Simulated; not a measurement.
# Lattice dynamics of KBiO3 (model cell, started as cubic perovskite with Bi in the octahedra), part 2 of 2

The cell of KBiO3 (model cell, started as cubic perovskite with Bi in the octahedra) is at rest. What are its phonons? After the zone centre comes a 4×4×4 q mesh on a 8×8×8 k mesh.

DFT PBEsol, scalar-relativistic, plane waves, PAW; PAW set soft_1.

So far. Step 2 (Linear response at the zone centre): Before it was imposed, the acoustic sum rule was missed by 2.8e-5 eV/Å². Small misses are needed for a sound result but don't prove that mesh and cutoff are converged. The lowest optical mode is real, 102 cm⁻¹.

The structure was built from a prototype and need not be the compound's stable phase.

## (3) Response at finite wavevector

Stability and thermal properties need the whole zone. Linear response on a 4×4×4 q mesh gives force constants as far as a supercell of that size would.

Input file input.yaml:

```yaml
crystal:
  lattice:
    - [4.2031162942, 0.0, 0.0]
    - [0.0, 4.2031162942, 0.0]
    - [0.0, 0.0, 4.2031162942]
  atoms:
    - { symbol: K, position: [0.0, 0.0, 0.0] }
    - { symbol: Bi, position: [0.5, 0.5, 0.5] }
    - { symbol: O, position: [0.5, 0.5, 0.0] }
    - { symbol: O, position: [0.5, 0.0, 0.5] }
    - { symbol: O, position: [0.0, 0.5, 0.5] }
kpoints:
  mp_grid: { grid: [8, 8, 8] }
hamiltonian:
  xc: pbesol
  pseudopotentials: { kind: paw, paw: { folder: soft_1 }, xc_functional: pbe }
scf:
  occupations: { method: methfessel_paxton, width: 0.2 }
output:
  eigenvalues: true
phonons:
  method: dfpt
  qmesh: [4, 4, 4]
  temperatures: { t_max: 1000, t_step: 50 }
  qpath:
    path:
      - [[0.0, 0.0, 0.0], [0.0, 0.5, 0.0], [0.5, 0.5, 0.0], [0.0, 0.0, 0.0], [0.5, 0.5, 0.5], [0.0, 0.5, 0.0]]
      - [[0.5, 0.5, 0.5], [0.5, 0.5, 0.0]]
    npoints: 10
```

Command:

```
$ dft run input.yaml --threads 4 --pin off --max-ram 16384MiB --backend cpu --events-out ev --progress --plain --runs-dir out
```

Numbers of over 12 decimals in the logs are rounded to 6 here.

The log of the run:

```text
[...]
Crystal: 5 atoms, lattice volume = 74.253 Å³
Basis set: ecut = 420 eV, 1419 PW (Γ), exchange–correlation on 60×60×60 points (8 copies of the dense FFT grid, shifted against one another)
Bands: 26, of which v1, the nominal top of the filled ones, is band 21 counted from 1 (20 counted from 0)
Symmetry: 48 space group operations
k-points: 35 of 512
[...]
SCF iter   1: F=—  HF=-15442.248952 eV  |F-HF|=—  |Δ(HF+E_count)|=         —  Δρ=6.09e-2  dr2=2.82e0  ethr=3.10e-3  ⟨swp⟩=5.5  Hψ=4237  notcnv=0
[...]
SCF iter  12: F=-15441.033521 eV  HF=-15441.033521 eV  |F-HF|=5.46e-12  |Δ(HF+E_count)|=  6.00e-11  S|Δr|=    0.00e0  Δρ=5.29e-8  dr2=1.44e-12  ethr=1.00e-12  ⟨swp⟩=11.1  Hψ=4733  notcnv=0
SCF 1 converged in 12 iterations: F = -15441.033521 eV  dr2 = 1.44e-12
[...]
iter 1 solved again at ethr=2.23e-8 eV; its pass at ethr=3.10e-3 eV (dr2=9.35e-6 eV) is discarded
SCF iter   1: F=—  HF=-15441.033523 eV  |F-HF|=—  |Δ(HF+E_count)|=         —  Δρ=4.14e-7  dr2=7.69e-11  ethr=2.23e-8  ⟨swp⟩=3.8  Hψ=7232  notcnv=0
eigensolver tolerance schedule: the retry pair's looser diagonalisation over-reported the residual by 121474.55 of it (diagonalisation noise at 6.82 of the residual, at the tolerance the schedule requests for it); recorded, not acted on — ethr = c·dr2/N_el stays at c = 1.0e-1
[...]
SCF iter   2: F=—  HF=-15441.033521 eV  |F-HF|=—  |Δ(HF+E_count)|=   1.99e-6  S|Δr|=    0.00e0  Δρ=5.74e-7  dr2=1.48e-10  ethr=1.00e-12  ⟨swp⟩=3.4  Hψ=1974  notcnv=0
[...]
SCF iter   5: F=-15441.033521 eV  HF=-15441.033521 eV  |F-HF|=1.82e-12  |Δ(HF+E_count)|=    0.00e0  S|Δr|=    0.00e0  Δρ=6.85e-8  dr2=2.14e-12  ethr=1.00e-12  ⟨swp⟩=2.8  Hψ=1901  notcnv=0
SCF 2 converged in 5 iterations: F = -15441.033521 eV  dr2 = 2.14e-12
phonons: the bands overlap, so this run is a metal and interpolates without the dipole-dipole term. If the crystal is really an insulator or semiconductor, its LO-TO splitting is missing
NSCF: frozen V_eff on 35 k-points
[...]
DFPT response loops at q = (0, 0, 0) (fractional): preconditioner auto → Kerker (q_TF=auto, 2.481 Å⁻¹) (partly filled bands, converged f_vac=0.023); β = 1.00, the filter's whole step (`scf.mixing.beta` (0.50) is not read by the response loops under this deck's `scf.mixing.preconditioner`; to damp them name `kerker` or `kerker_dos`, under which they read `scf.mixing.beta`, and type it under 1.00, their step now; both keys bind the ground state too); Broyden in place of MSR1
[...]
SCF converged after 12 iterations
[...]
Free energy (F): -15441.033521 eV
[...]
Internal energy: -15441.030039 eV  (E = F + TS)
E sigma→0 (E₀):  -15441.032650 eV
Entropy (-TS):   -0.003482 eV (-0.696 meV/atom)
Fermi energy:    7.032246 eV
[...]
--- Band table (eV; the first three rows and the last of 35) ---
  k-point 0: bands = [... 17 lower, 6.1580, 6.1580, 6.1835, 6.1835, 6.1835, 13.6273, 14.9932, 14.9932, ... 1 higher]
  k-point 1: bands = [... 17 lower, 6.1454, 6.1454, 6.1608, 6.1608, 6.2609, 13.8644, 15.1464, 15.1628, ... 1 higher]
  k-point 2: bands = [... 17 lower, 6.1047, 6.1047, 6.1170, 6.1170, 6.9670, 14.4301, 15.5685, 15.5876, ... 1 higher]
  k-point 34: bands = [... 17 lower, 6.0490, 7.0896, 7.0896, 7.0896, 12.3380, 12.3380, 12.3380, 12.6103, ... 1 higher]
--- Phonons (Γ-DFPT): 4 representative perturbations + reference (Σ response iterations 13) ---
  ASR residual: 2.781e-5 → 0.000e0 eV/Å²; symmetrization residual: 5.164e-6 eV/Å²
  ASR residual per site (eV/Å²): 1.26e-5 5.23e-6 2.78e-5 2.78e-5 2.78e-5
[...]
--- Phonons (arbitrary-q DFPT): 10 irreducible q on the 4×4×4 mesh ---
  q = [0.0000, 0.0000, 0.0000] (star 1, of the zone-centre solve; hermiticity 6.21e-7, symmetrization 2.20e-13): -0.00 0.00 0.00 101.95 101.95 101.95 120.11 120.11 120.11 131.11 131.11 131.11 548.70 548.70 548.70
  q = [0.0000, 0.0000, 0.2500] (star 6, 9 solved perturbations in 1560 linear systems a pass and spin channel, the states on 200 of 512 k-point pairs; hermiticity 8.36e-7, symmetrization 1.74e-13): 50.41 50.41 89.08 104.74 109.33 109.33 121.96 121.96 126.99 126.99 137.46 154.98 543.16 554.71 554.71
[...]
q = [0.0000, 0.2500, -0.5000] (star 12, 15 solved perturbations on 200 of 512 k-point pairs; hermiticity 7.77e-7, symmetrization 1.65e-14): -116.79 84.80 104.30 104.68 112.75 117.05 124.78 124.86 126.08 159.86 187.11 235.19 476.69 567.10 591.31
[...]
sum rule: each row above includes the acoustic sum rule's correction from the zone centre's row sums; it moved no ω² by more than (0.69 cm⁻¹)²
  mesh force constants: q→R imaginary residual 6.61e-19; ASR residual 2.781e-5 → 0.000e0 eV/Å²; symmetrization residual 1.066e-14 eV/Å²
  interpolated dispersion: 62 rows × 15 modes
  density of states and harmonic sums: on the 16×16×16 q-mesh, interpolated from the force constants of a 4×4×4 supercell (no non-analytic term)
  largest difference from the sums on the solved wave vectors: F 4.55e-2 eV, S 5.41e-5 and C_V 1.65e-5 eV/K
  zero-point energy: 0.188792 eV/cell   skipped modes (ω ≤ 0): 260, of them read as no rigid motion or as one in doubt: 257 (1.634e0 modes/cell left out, lowest -138.59 cm⁻¹)   left out of the sums: 1.09e-1 of the cell's modes: C_V's classical limit lies that fraction below 3 k_B per atom; for a crystal, a wire or a layer, F and S can be off by more, and a phonons.interpolated_qmesh denser along its periods is the remedy for the sampling
```

Run time: 10 min. Hardware: 4 threads of Arm Neoverse V2, shared host; peak memory 2.5 GiB.

Numbers from this step:

```
sum-rule residual before enforcement                    : 2.78e-5 eV/Å²
lowest frequency on the path                            : -138.6 cm⁻¹
highest frequency on the path or at a solved wavevector : 650.7 cm⁻¹
lowest mode on the q mesh (acoustic modes at Γ apart)   : -138.6 cm⁻¹
```

Frequencies (cm⁻¹) solved at each irreducible wavevector; negative means imaginary. Frequencies by wavevector, by row:

| q in reciprocal lattice units | star | mode 1 | mode 2 | mode 3 | mode 4 | mode 13 | mode 14 | mode 15 |
| --- | --- | --- | --- | --- | --- | --- | --- | --- |
| 0 0 0 | 1 | 0 | 0 | 0 | 102 | 548.7 | 548.7 | 548.7 |
| 0 0 0.25 | 6 | 50.4 | 50.4 | 89.1 | 104.7 | 543.2 | 554.7 | 554.7 |
| 0 0 -0.5 | 3 | 72.1 | 72.1 | 80.8 | 116.9 | 495.3 | 560.5 | 560.5 |
| 0 0.25 0.25 | 12 | -80.9 | 69.9 | 98.6 | 101.2 | 502 | 560.9 | 577.3 |
| 0 0.25 -0.5 | 12 | -116.8 | 84.8 | 104.3 | 104.7 | 476.7 | 567.1 | 591.3 |
| 0 -0.5 -0.5 | 3 | -136.8 | 92.8 | 92.8 | 93.4 | 436.4 | 573.7 | 622.3 |
| 0.25 0.25 0.25 | 8 | -92.9 | -65 | -65 | 109.5 | 505.9 | 505.9 | 607 |
| 0.25 0.25 -0.5 | 12 | -120 | -109.4 | -71.7 | 110.5 | 473.3 | 510.8 | 630.1 |
| 0.25 -0.5 -0.5 | 6 | -137.8 | -114.2 | -114.2 | 120.5 | 435.9 | 502.1 | 643.7 |
| -0.5 -0.5 -0.5 | 1 | -138.6 | -138.6 | -138.6 | 128.3 | 434.2 | 434.2 | 650.7 |

Interpolated from a 4×4×4 q mesh. The phonon branches at the labelled points (cm⁻¹):

| point | branch 1 | branch 2 | branch 3 | branch 4 | branch 12 | branch 13 | branch 14 | branch 15 |
| --- | --- | --- | --- | --- | --- | --- | --- | --- |
| Γ | 0 | 0 | 0 | 102 | 131 | 549 | 549 | 549 |
| halfway | 50 | 50 | 89 | 105 | 155 | 543 | 555 | 555 |
| X | 72 | 72 | 81 | 117 | 194 | 495 | 560 | 560 |
| halfway | -117 | 85 | 104 | 105 | 235 | 477 | 567 | 591 |
| M | -137 | 93 | 93 | 93 | 262 | 436 | 574 | 622 |
| halfway | -81 | 70 | 99 | 101 | 204 | 502 | 561 | 577 |
| Γ | 0 | 0 | 0 | 102 | 131 | 549 | 549 | 549 |
| halfway | -93 | -65 | -65 | 110 | 213 | 506 | 506 | 607 |
| R | -139 | -139 | -139 | 128 | 239 | 434 | 434 | 651 |
| halfway | -120 | -109 | -72 | 110 | 237 | 473 | 511 | 630 |
| X | 72 | 72 | 81 | 117 | 194 | 495 | 560 | 560 |
| jump to R | -139 | -139 | -139 | 128 | 239 | 434 | 434 | 651 |
| halfway | -138 | -114 | -114 | 120 | 251 | 436 | 502 | 644 |
| M | -137 | 93 | 93 | 93 | 262 | 436 | 574 | 622 |

Tetrahedra on a 16×16×16 mesh, mean over bins of 10 cm-1. Interpolated from a 4×4×4 q mesh. Phonon density of states against wavenumber; read off at these points:

| wavenumber (cm⁻¹) | phonon density of states (1/cm⁻¹/cell) |
| --- | --- |
| -135 | 0.0257 |
| -115 | 0.0185 |
| -95 | 0.0140 |
| -75 | 0.00997 |
| -45 | 0.00646 |
| -25 | 0.00463 |
| -5 | 0.00457 |
| 15 | 0.00514 |
| 35 | 0.00798 |
| 55 | 0.0171 |
| 75 | 0.0404 |
| 95 | 0.0469 |
| 115 | 0.166 |
| 125 | 0.148 |
| 145 | 0.0526 |
| 165 | 0.0505 |
| 185 | 0.0553 |
| 205 | 0.0225 |
| 225 | 0.0195 |
| 245 | 0.0201 |
| 275 | 0 |
| 295 | 0 |
| 315 | 0 |
| 335 | 0 |
| 355 | 0 |
| 375 | 0 |
| 395 | 0 |
| 425 | 0 |
| 445 | 0.0102 |
| 465 | 0.0121 |
| 485 | 0.0150 |
| 505 | 0.0138 |
| 525 | 0.0131 |
| 545 | 0.0216 |
| 555 | 0.0330 |
| 565 | 0.0237 |
| 595 | 0.0106 |
| 615 | 0.0113 |
| 635 | 0.00959 |
| 655 | 2.3e-4 |

The partial phonon density of states has structure finer than the step of the table below, so its rows give means over 25 cm⁻¹, whole bins alone (the curve runs from -148 to 680 cm⁻¹). Peaks (cm⁻¹: height): Bi 112.4: 0.0251, 180.1: 0.0320; K 117.6: 0.106; O -127.1: 0.0252, 70.7: 0.0221, 122.8: 0.0409, 154.0: 0.0269, 487.2: 0.0161, 554.9: 0.0291.

Phonopy on the run's constants, 13x13x13 mesh, Gaussian sigma 5.9 cm-1. Interpolated from a 4×4×4 q mesh. Partial phonon density of states against wavenumber; means over each step; values in 1/cm⁻¹/cell:

| wavenumber (cm⁻¹) | Bi | K | O |
| --- | --- | --- | --- |
| -125 | 6.2e-6 | 4.8e-6 | 0.0214 |
| -100 | 0 | 1.2e-5 | 0.0147 |
| -75 | 6.5e-6 | 3.4e-5 | 0.0118 |
| -50 | 1.7e-5 | 2.5e-5 | 0.00802 |
| -25 | 2.2e-5 | 1.6e-5 | 0.00329 |
| 0 | 9.5e-5 | 2.3e-5 | 0.00111 |
| 25 | 9.0e-4 | 1.8e-4 | 0.00226 |
| 50 | 0.00489 | 0.00102 | 0.0109 |
| 75 | 0.0135 | 0.00203 | 0.0177 |
| 100 | 0.0216 | 0.0246 | 0.0209 |
| 125 | 0.0193 | 0.0719 | 0.0337 |
| 150 | 0.0181 | 0.0109 | 0.0236 |
| 175 | 0.0275 | 0.00576 | 0.0193 |
| 200 | 0.0105 | 0.00264 | 0.0181 |
| 225 | 0.00102 | 5.2e-4 | 0.0187 |
| 250 | 2.5e-4 | 1.7e-4 | 0.0125 |
| 275 | 2.1e-6 | 1.8e-6 | 5.3e-4 |
| 300 | 0 | 0 | 0 |
| 325 | 0 | 0 | 0 |
| 350 | 0 | 0 | 0 |
| 375 | 0 | 0 | 0 |
| 400 | 0 | 0 | 0 |
| 425 | 0 | 0 | 0.00143 |
| 450 | 1.7e-5 | 0 | 0.00965 |
| 475 | 8.7e-5 | 3.2e-6 | 0.0135 |
| 500 | 1.9e-4 | 7.2e-6 | 0.0149 |
| 525 | 3.2e-4 | 0 | 0.0132 |
| 550 | 8.5e-4 | 0 | 0.0235 |
| 575 | 5.3e-4 | 0 | 0.0160 |
| 600 | 2.0e-4 | 0 | 0.0104 |
| 625 | 1.3e-4 | 0 | 0.0104 |
| 650 | 3.3e-5 | 0 | 0.00468 |

Symmetry leaves 10 wavevectors to solve. The lowest mode among them, the acoustic zeros apart, lies at q = (-0.5, -0.5, -0.5) and is imaginary, 138.6i cm⁻¹, so the energy falls along it.

## (4) Results

| Property | Result |
| --- | --- |
| space group (within 0.01 Å) | Pm-3m |
| volume per atom | 14.9 Å³ |
| electronic character | no gap on this mesh |
| highest optical mode at the zone centre (no LO-TO term) | 549 cm⁻¹ |
| lowest optical zone-centre mode | 102 cm⁻¹ |
| lowest mode on the q mesh (acoustic modes at Γ apart) | -139 cm⁻¹ |
| highest frequency on the path or at a solved wavevector | 651 cm⁻¹ |
| imaginary modes on the 4×4×4 q mesh | yes |

What this shows: Modes are clearly imaginary (beyond 10i cm⁻¹) at 7 of the 10 irreducible wavevectors, most at q = (-0.5, -0.5, -0.5) (138.6i cm⁻¹), so this structure is not a minimum of the energy. The optical modes at Γ span 102 to 549 cm⁻¹. The highest mode in this list at Γ, 548.7 cm⁻¹, is mostly motion of O (95 % of the kinetic energy). With no gap, or one that is small against the smearing, the frequencies hang on the k mesh and the smearing, most of all near Kohn anomalies. Spin-orbit coupling is left out, which can matter for the heavy elements here. The PAW files were made for PBE and serve the other functionals too. A phonon run warned that its eigensolver left some bands unconverged in a pass. The starting cell was built on a prototype and not taken from a measurement, so the phase need not exist. These are harmonic frequencies at zero temperature: anharmonic shifts, linewidths and thermal expansion are left out.

[Logs are printed without paths, hosts, clocks, repeated set-up lines and the standing remarks that a program may print on its own settings, such as how far it seeks lower states.]

[Hosts, paths, dates, database ids (printed as entryN), source tags and the programs' standing remarks are cut or masked in the printed files.]
